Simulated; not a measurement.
# Nb(100) / 1 layer CaO / Nb(100): current against voltage, part 2 of 2

Aim: the current through Nb(100) / 1 layer CaO / Nb(100) against voltage, with the density solved under bias.

unnamed code; plane-wave DFT, PBE+D3(BJ), PAW files; relaxation of a short slab with its lowest layers held; PAW set soft_1 (the session's first sound run).

So far. Step 2 (Relaxing the junction's middle): The largest force component on a free atom ends at 0.028 eV/Å, under the tolerance of 0.03, after 7 steps.

**3. The bias sweep**

Bulk layers are now laid under and over the relaxed middle, so that the leads repeat exactly. The density is solved on a 6×6 mesh with one point along the slab's normal, since vacuum closes the cell; the transmission takes a finer 16×16 mesh, because tunnelling weighs small parts of the zone. The current is taken at 300 K, and the energy step of 0.036 eV resolves that Fermi function; the density is filled with the wider smearing of 0.1 eV, which the coarser mesh needs. The outer part of each lead acts as a reservoir.

This step: plane-wave DFT, PBE, PAW files; density and current solved under bias between two reservoirs (Landauer), middle relaxed in a short slab, bulk layers laid on; PAW set soft_1.

System of this step: Nb(100) / 1 layer CaO / Nb(100). The cell holds 31 atoms: 29 Nb, 1 O and 1 Ca. Cell: a = 3.306 Å, b = 3.306 Å, c = 62.677 Å, α = 90.0°, β = 90.0°, γ = 90.0°. It derives from CaO and Nb. Regions: left lead, 15 atoms (15 Nb); barrier, 2 atoms (1 O and 1 Ca); right lead, 14 atoms (14 Nb). Vacuum lies along c.

Input file input.yaml:

```yaml
crystal:
  lattice:
    - [3.3063, 0.0, 0.0]
    - [0.0, 3.3063, 0.0]
    - [0.0, 0.0, 62.676722311]
  atoms:
    - { symbol: Nb, position: [0.0, 0.0, 0.1116842065] }
    - { symbol: Nb, position: [0.5, 0.5, 0.1380600274] }
    - { symbol: Nb, position: [0.0, 0.0, 0.1644358483] }
    - { symbol: Nb, position: [0.5, 0.5, 0.1908116691] }
    - { symbol: Nb, position: [0.0, 0.0, 0.21718749] }
    - { symbol: Nb, position: [0.5, 0.5, 0.2435633109] }
    - { symbol: Nb, position: [0.0, 0.0, 0.2699391317] }
    - { symbol: Nb, position: [0.5, 0.5, 0.2963149526] }
    - { symbol: Nb, position: [0.0, 0.0, 0.3226907735] }
    - { symbol: Nb, position: [0.5, 0.5, 0.3490665943] }
    - { symbol: Nb, position: [0.0, 0.0, 0.3754424152] }
    - { symbol: Nb, position: [0.5, 0.5, 0.401818236] }
    - { symbol: Nb, position: [0.0, 0.0, 0.4281940569] }
    - { symbol: Nb, position: [0.5, 0.5, 0.4539138085] }
    - { symbol: Nb, position: [0.0, 0.0, 0.4784348297] }
    - { symbol: O, position: [0.0, 0.0, 0.5131519535] }
    - { symbol: Ca, position: [0.5, 0.5, 0.5130085542] }
    - { symbol: Nb, position: [0.0, 0.0, 0.5475690515] }
    - { symbol: Nb, position: [0.5, 0.5, 0.5718059431] }
    - { symbol: Nb, position: [0.0, 0.0, 0.598181764] }
    - { symbol: Nb, position: [0.5, 0.5, 0.6245575848] }
    - { symbol: Nb, position: [0.0, 0.0, 0.6509334057] }
    - { symbol: Nb, position: [0.5, 0.5, 0.6773092265] }
    - { symbol: Nb, position: [0.0, 0.0, 0.7036850474] }
    - { symbol: Nb, position: [0.5, 0.5, 0.7300608683] }
    - { symbol: Nb, position: [0.0, 0.0, 0.7564366891] }
    - { symbol: Nb, position: [0.5, 0.5, 0.78281251] }
    - { symbol: Nb, position: [0.0, 0.0, 0.8091883309] }
    - { symbol: Nb, position: [0.5, 0.5, 0.8355641517] }
    - { symbol: Nb, position: [0.0, 0.0, 0.8619399726] }
    - { symbol: Nb, position: [0.5, 0.5, 0.8883157935] }
kpoints:
  mp_grid: { grid: [6, 6, 1] }
hamiltonian:
  xc: pbe
  pseudopotentials: { kind: paw, paw: { folder: soft_1 } }
scf:
  occupations: { method: fermi_dirac, width: 0.1 }
  max_iter: 80
output:
  current_voltage:
    leads: [[5, 7], [24, 26]]
    bias: [0.25, 0.5, 1.0]
    kmesh: [16, 16]
    de: 0.036
    electrode_ends: [14, 17]
  write_potential: true
  write_density: true
  volumetric_format: npy
  elf: true
```

The run is started by

```console
dft run input.yaml --threads 4 --pin off --max-ram 15360MiB --backend cpu --events-out ev --progress --plain --runs-dir out
```

Numbers of over 12 decimals in the logs are rounded to 6 here.

What it wrote:

```text
[...]
Crystal: 31 atoms, lattice volume = 685.158 Å³
Basis set: ecut = 420 eV, 13521 PW (Γ)
Bands: 236, of which v1, the nominal top of the filled ones, is band 197 counted from 1 (196 counted from 0)
Symmetry: 8 space group operations
[...]
k-points: 10 of 36
[...]
SCF iter   1: F=—  HF=-134422.219823 eV  |F-HF|=—  |Δ(HF+E_count)|=         —  Δρ=8.07e-2  dr2=9.17e2  ethr=3.10e-3  ⟨swp⟩=9.6  Hψ=10904  notcnv=0  defer=18
[...]
SCF iter  12: F=-134400.178232 eV  HF=-134400.178232 eV  |F-HF|=2.32e-8  |Δ(HF+E_count)|=   3.35e-8  Δρ=2.11e-6  dr2=8.58e-8  ethr=2.54e-11  ⟨swp⟩=18.0  Hψ=10810  notcnv=0
SCF 1 converged in 12 iterations: F = -134400.178232 eV  dr2 = 8.58e-8
[...]
bias +0 V, iteration  1: dr2 2.79e-1 eV, mean Fermi level 13.3975 eV
bias +0 V, iteration  2: dr2 3.15e-3 eV, mean Fermi level 13.3966 eV
bias +0 V, iteration  3: dr2 4.62e-4 eV, mean Fermi level 13.3976 eV
bias +0 V, iteration  4: dr2 1.86e-5 eV, mean Fermi level 13.3976 eV
bias +0 V, iteration  5: dr2 1.36e-6 eV, mean Fermi level 13.3977 eV
bias +0 V, iteration  6: dr2 1.60e-7 eV, mean Fermi level 13.3977 eV
bias +0 V, iteration  7: dr2 7.36e-9 eV, mean Fermi level 13.3978 eV
bias +0.25 V, iteration  1: dr2 2.45e2 eV, mean Fermi level 13.3984 eV
bias +0.25 V, iteration  2: dr2 1.53e1 eV, mean Fermi level 13.3941 eV
bias +0.25 V, iteration  3: dr2 5.90e-2 eV, mean Fermi level 13.3951 eV
bias +0.25 V, iteration  4: dr2 8.00e-4 eV, mean Fermi level 13.3948 eV
bias +0.25 V, iteration  5: dr2 3.81e-5 eV, mean Fermi level 13.3948 eV
bias +0.25 V, iteration  6: dr2 8.51e-6 eV, mean Fermi level 13.3948 eV
bias +0.25 V, iteration  7: dr2 4.58e-7 eV, mean Fermi level 13.3948 eV
bias +0.25 V, iteration  8: dr2 5.12e-8 eV, mean Fermi level 13.3948 eV
bias +0.5 V, iteration  1: dr2 1.56e-1 eV, mean Fermi level 13.3907 eV
bias +0.5 V, iteration  2: dr2 3.33e-3 eV, mean Fermi level 13.3908 eV
bias +0.5 V, iteration  3: dr2 1.56e-4 eV, mean Fermi level 13.3906 eV
bias +0.5 V, iteration  4: dr2 1.46e-5 eV, mean Fermi level 13.3906 eV
bias +0.5 V, iteration  5: dr2 2.88e-6 eV, mean Fermi level 13.3906 eV
bias +0.5 V, iteration  6: dr2 2.57e-7 eV, mean Fermi level 13.3906 eV
bias +0.5 V, iteration  7: dr2 4.32e-8 eV, mean Fermi level 13.3906 eV
bias +1 V, iteration  1: dr2 6.35e0 eV, mean Fermi level 13.3828 eV
bias +1 V, iteration  2: dr2 3.64e-1 eV, mean Fermi level 13.3801 eV
bias +1 V, iteration  3: dr2 2.67e-2 eV, mean Fermi level 13.3809 eV
bias +1 V, iteration  4: dr2 5.60e-3 eV, mean Fermi level 13.3808 eV
bias +1 V, iteration  5: dr2 1.48e-4 eV, mean Fermi level 13.3807 eV
bias +1 V, iteration  6: dr2 2.27e-5 eV, mean Fermi level 13.3807 eV
bias +1 V, iteration  7: dr2 3.89e-6 eV, mean Fermi level 13.3807 eV
bias +1 V, iteration  8: dr2 4.03e-7 eV, mean Fermi level 13.3807 eV
bias +1 V, iteration  9: dr2 2.53e-8 eV, mean Fermi level 13.3807 eV
transmission: 206 of 2025 steps passed
transmission: 405 of 2025 steps passed
[...]
transmission: 2025 of 2025 steps passed
[...]
SCF converged after 12 iterations
Free energy (F): -134400.178232 eV
[...]
Internal energy: -134398.895674 eV  (E = F + TS)
E sigma→0 (E₀):  -134399.536953 eV
Entropy (-TS):   -1.282558 eV (-41.373 meV/atom)
Fermi energy:    13.391566 eV
[...]
--- Band table (eV; the first three rows and the last of 10) ---
  k-point 0: bands = [... 193 lower, 13.7248, 13.7694, 13.7694, 13.7852, 13.8022, 13.8215, 13.8215, 13.9185, ... 35 higher]
  k-point 1: bands = [... 193 lower, 13.4932, 13.5128, 13.5353, 13.6152, 13.6305, 13.7107, 13.7213, 13.8441, ... 35 higher]
  k-point 2: bands = [... 193 lower, 13.5734, 13.5840, 13.6245, 13.6392, 13.6546, 13.7281, 13.7456, 13.7555, ... 35 higher]
  k-point 9: bands = [... 193 lower, 13.5736, 13.5736, 13.8826, 13.8826, 14.1362, 14.1362, 14.4481, 14.4481, ... 35 higher]
--- Current–voltage curve ---
  leads      : [5, 7] from 7.00 to 26.84 and [24, 26] from 35.84 to 55.68 Å, reservoirs outside 19.62 and 43.05
  electrodes : end at 29.99 and 34.32 Å
  density    : 405 bands, filled at a thermal energy of 1.000e-1 eV; current at 300 K
  bias (V)   current (A)   every other point   every other energy   edges, levels   drop (V)   electrons moved   misfit (meV)   iterations
        +0      0.0000e0            0.0000e0             0.0000e0        0.0000e0     +0.000            0.00e0           34.8   7
     +0.25     1.0553e-5           1.1189e-5            1.0549e-5       2.6219e-8     +0.204           3.16e-3           44.5   8
      +0.5     1.9222e-5           1.7983e-5            1.9208e-5       2.7559e-8     +0.416           5.40e-3           54.8   7
        +1     2.3006e-5           2.2611e-5            2.2940e-5       8.6282e-8     +0.902           8.81e-3           61.6   9
  At 0 V the conductance is 4.5836e-5 S, 4.1929e14 S/m².
```

Wall time 30 min (4 threads of Arm Neoverse V1, shared host); peak memory 6.6 GiB; 1.8 h of CPU time.

This run has no spin polarisation although its electron count is odd.

This step gave:

| Property | Result |
| --- | --- |
| free energy | -134400.1782 eV |
| energy at zero smearing | -134399.5370 eV |
| Fermi energy | 13.39 eV |
| conductance at 0 V | 4.19e14 S/m² |
| conductance at 0 V per cell | 0.5916 G₀ |
| current at 0.25 V | 1.06e-5 A |
| voltage drop at 0.25 V | 0.2038 V |
| current at 0.5 V | 1.92e-5 A |
| voltage drop at 0.5 V | 0.4165 V |
| current at 1 V | 2.30e-5 A |
| voltage drop at 1 V | 0.9019 V |
| cell area | 10.93 Å² |
| I/V at the lowest positive bias, per cell | 0.5448 G₀ |

Cell area 10.932 Å². Current through one cell, I against bias:

| bias (V) | current through one cell, I (μA) |
| --- | --- |
| 0.000 | 0 |
| 0.250 | 10.6 |
| 0.500 | 19.2 |
| 1.000 | 23.0 |

Curves for up to five of the biases; the window between the two Fermi levels is ±V/2. Table of transmission per spin, zone mean by energy, zero at the mean Fermi level; read off at these points:

| energy (eV) | 0 V | 0.25 V | 0.5 V | 1 V |
| --- | --- | --- | --- | --- |
| -0.792 | - | - | - | 0.278 |
| -0.720 | - | - | - | 0.244 |
| -0.648 | - | - | - | 0.227 |
| -0.540 | - | - | 0.304 | 0.183 |
| -0.468 | - | - | 0.344 | 0.184 |
| -0.396 | - | 0.484 | 0.370 | 0.228 |
| -0.324 | - | 0.523 | 0.413 | 0.222 |
| -0.252 | 0.623 | 0.615 | 0.495 | 0.278 |
| -0.216 | 0.631 | 0.603 | 0.479 | 0.253 |
| -0.144 | 0.607 | 0.554 | 0.525 | 0.262 |
| -0.108 | 0.624 | 0.558 | 0.480 | 0.291 |
| -0.072 | 0.604 | 0.556 | 0.495 | 0.369 |
| 0.000 | 0.605 | 0.559 | 0.542 | 0.374 |
| 0.072 | 0.540 | 0.517 | 0.497 | 0.316 |
| 0.144 | 0.513 | 0.494 | 0.478 | 0.405 |
| 0.216 | 0.562 | 0.507 | 0.489 | 0.347 |
| 0.252 | 0.519 | 0.470 | 0.443 | 0.322 |
| 0.324 | - | 0.420 | 0.400 | 0.323 |
| 0.396 | - | 0.401 | 0.361 | 0.300 |
| 0.468 | - | - | 0.366 | 0.298 |
| 0.540 | - | - | 0.369 | 0.282 |
| 0.648 | - | - | - | 0.274 |
| 0.720 | - | - | - | 0.254 |
| 0.792 | - | - | - | 0.237 |

Open channels of the leads at 0 V, zone mean against energy, zero at the Fermi level:

| energy (eV) | channels left | channels right |
| --- | --- | --- |
| -0.288 | 3.29 | 3.29 |
| -0.252 | 3.21 | 3.21 |
| -0.216 | 3.25 | 3.25 |
| -0.180 | 3.00 | 3.00 |
| -0.144 | 3.00 | 3.00 |
| -0.108 | 2.98 | 2.98 |
| -0.072 | 2.82 | 2.82 |
| -0.036 | 2.65 | 2.65 |
| 0.000 | 2.57 | 2.57 |
| 0.036 | 2.51 | 2.51 |
| 0.072 | 2.48 | 2.48 |
| 0.108 | 2.36 | 2.36 |
| 0.144 | 2.21 | 2.18 |
| 0.180 | 2.18 | 2.18 |
| 0.216 | 2.09 | 2.09 |
| 0.252 | 2.01 | 2.01 |
| 0.288 | 1.87 | 1.87 |

The Hartree potential energy less that at 0 V, planar mean by z:

| z (Å) | 0.25 V (eV) | 0.5 V (eV) | 1 V (eV) |
| --- | --- | --- | --- |
| 2 | 0.0505 | 0.101 | 0.201 |
| 4 | 0.102 | 0.203 | 0.405 |
| 6 | 0.125 | 0.249 | 0.494 |
| 8 | 0.122 | 0.242 | 0.482 |
| 10 | 0.122 | 0.242 | 0.482 |
| 12 | 0.120 | 0.239 | 0.478 |
| 14 | 0.115 | 0.230 | 0.467 |
| 16 | 0.108 | 0.219 | 0.454 |
| 18 | 0.0992 | 0.201 | 0.432 |
| 20 | 0.101 | 0.206 | 0.439 |
| 22 | 0.0934 | 0.191 | 0.426 |
| 24 | 0.0985 | 0.191 | 0.418 |
| 26 | 0.0906 | 0.180 | 0.389 |
| 28 | 0.0833 | 0.153 | 0.326 |
| 30 | 0.0794 | 0.161 | 0.342 |
| 32 | 0.00257 | 0.0265 | 0.0973 |
| 34 | -0.0739 | -0.127 | -0.224 |
| 36 | -0.0883 | -0.176 | -0.383 |
| 38 | -0.101 | -0.204 | -0.438 |
| 40 | -0.103 | -0.211 | -0.454 |
| 42 | -0.0990 | -0.210 | -0.472 |
| 44 | -0.109 | -0.220 | -0.474 |
| 46 | -0.110 | -0.228 | -0.491 |
| 48 | -0.118 | -0.239 | -0.495 |
| 50 | -0.124 | -0.251 | -0.510 |
| 52 | -0.126 | -0.254 | -0.512 |
| 54 | -0.126 | -0.254 | -0.513 |
| 56 | -0.127 | -0.256 | -0.516 |
| 58 | -0.123 | -0.245 | -0.490 |
| 60 | -0.0752 | -0.150 | -0.299 |
| 62 | -0.0214 | -0.0429 | -0.0853 |

ELF in the ca plane at fractional y = 0.000, with atoms of Nb and O within 0.2 Å of it. It is the smooth field of the valence electrons, not physical close to the nuclei.

Values, 5 rows by 16 columns, each cell a mean:
```
0.62 0.41 0.32 0.54 0.53 0.32 0.48 0.59 0.46 0.73 0.39 0.63 0.35 0.34 0.62 0.41
0.26 0.33 0.44 0.28 0.28 0.45 0.34 0.27 0.23 0.38 0.19 0.31 0.40 0.39 0.26 0.33
0.32 0.43 0.42 0.39 0.37 0.41 0.47 0.34 0.16 0.07 0.24 0.37 0.46 0.42 0.32 0.44
0.38 0.32 0.42 0.34 0.33 0.44 0.34 0.37 0.30 0.58 0.22 0.42 0.36 0.37 0.38 0.32
0.54 0.44 0.27 0.54 0.53 0.27 0.50 0.55 0.49 0.66 0.44 0.55 0.36 0.33 0.54 0.44
```
Columns run along c (16.0 Å, from fractional 0.37 to 0.62 of the cell), rows up along a (3.3 Å). Atoms in or near the plane, at fractional coordinates: Nb at (0.38, 0.00), Nb at (0.43, 0.00), Nb at (0.48, 0.00), O at (0.51, 0.00), Nb at (0.55, 0.00), Nb at (0.60, 0.00).

Valence density in the ca plane at fractional y = 0.000, with atoms of Nb and O within 0.2 Å of it. It is the smooth field of the valence electrons, not physical close to the nuclei.

Ten even steps from '0' (0.1 e/Å³) to '9' (7.7 e/Å³), each cell a mean:
```
20000156520000256510157310266410001366410000
00000023210000123200012100133200000133100000
00000000000000000000000000000000000000000000
00000000000000000000000000000000000000000000
00000000000000000000000000000000000000000000
00000000000000000000000000000000000000000000
00000011100000011100000000011100000011000000
10000145420000145410134200245310000255300000
20000256630000366520169510366520001466410000
```
Columns run along c (16.0 Å, from fractional 0.39 to 0.64 of the cell), rows up along a (3.3 Å). Atoms in or near the plane, at fractional coordinates: Nb at (0.43, 0.00), Nb at (0.48, 0.00), O at (0.51, 0.00), Nb at (0.55, 0.00), Nb at (0.60, 0.00).

Electrostatic potential energy in the ca plane at fractional y = 0.000, with atoms of Nb and O within 0.2 Å of it. With pseudopotentials it is smooth inside the atoms' cores, unlike the true potential.

Values in eV, 5 rows by 16 columns, each cell a mean:
```
  1  10 -37 -16  12 -30 -25   0  -8 -12 -39   7  -2 -42   1   9
 13  14   4   9  15   6   6  13  13   9   3  14  12   3  13  14
 15  15  14  14  15  14  14  14  13  14  14  15  15  14  15  15
 10  13  -6   4  14  -3  -1  12  11   4  -8  13   9  -9  10  13
 -3   8 -44 -22  11 -38 -32  -6 -16 -18 -47   5  -6 -50  -2   8
```
Columns run along c (16.0 Å, from fractional 0.39 to 0.64 of the cell; values clipped at the 3rd and 97th percentile), rows up along a (3.3 Å). Atoms in or near the plane, at fractional coordinates: Nb at (0.43, 0.00), Nb at (0.48, 0.00), O at (0.51, 0.00), Nb at (0.55, 0.00), Nb at (0.60, 0.00).

The biased cycles converged, and the potential of a lead differs from one period to the next by at most 62 meV, more than the few hundredths of an eV wanted.

By hand: at 1 V the transmission averages 0.300 per spin between −V/2 and V/2, so I ≈ G0 T V = 7.748×10⁻⁵ S × 0.300 × 1 V = 2.3e-5 A, against 2.3e-5 A from the program's sum.

**4. Slope of the curve**

This step: plane-wave DFT, PBE, PAW files; density and current solved under bias between two reservoirs (Landauer), differences of the sweep; PAW set soft_1.

Table of dI/dV by differences by bias:

| bias (V) | dI/dV by differences (G0 a cell) |
| --- | --- |
| 0.125 | 0.545 |
| 0.375 | 0.448 |
| 0.750 | 0.0977 |

**5. Results**

```yaml
conductance_at_0_v: 4.2e14 S/m²
current_density_at_0p25_v: 9.65e13 A/m²
current_density_at_0p5_v: 1.76e14 A/m²
current_density_at_1_v: 2.10e14 A/m²
voltage_drop_at_1_v: 0.902 V
```

In words: The junction passes 2.1e14 A/m² at 1 V and has a conductance of 4.2e14 S/m² at 0 V. With 0.59 G0 per surface cell the junction passes 23 % of the leads' 2.6 channels, far from deep tunnelling. 90.2 % of the bias falls between the cuts in the two leads at 1 V, the rest at the reservoirs. I/V changes by a factor of 0.55 from 0.25 to 1 V: the curve is sublinear. The leads' potential fails to repeat by up to 62 meV, more than the few hundredths of an eV wanted. On every other k-point the current differs by up to 6.4 % (at 0.5 V), a sign, though no proof, that the mesh serves. So thin a layer is no tunnel barrier yet. The CaO is strained by -2.8 % in plane.

[Logs are printed without paths, hosts, clocks, repeated set-up lines and the standing remarks that a program may print on its own settings, such as how far it seeks lower states.]

[Hosts, paths, dates, database ids (printed as entryN), source tags and the programs' standing remarks are cut or masked in the printed files.]
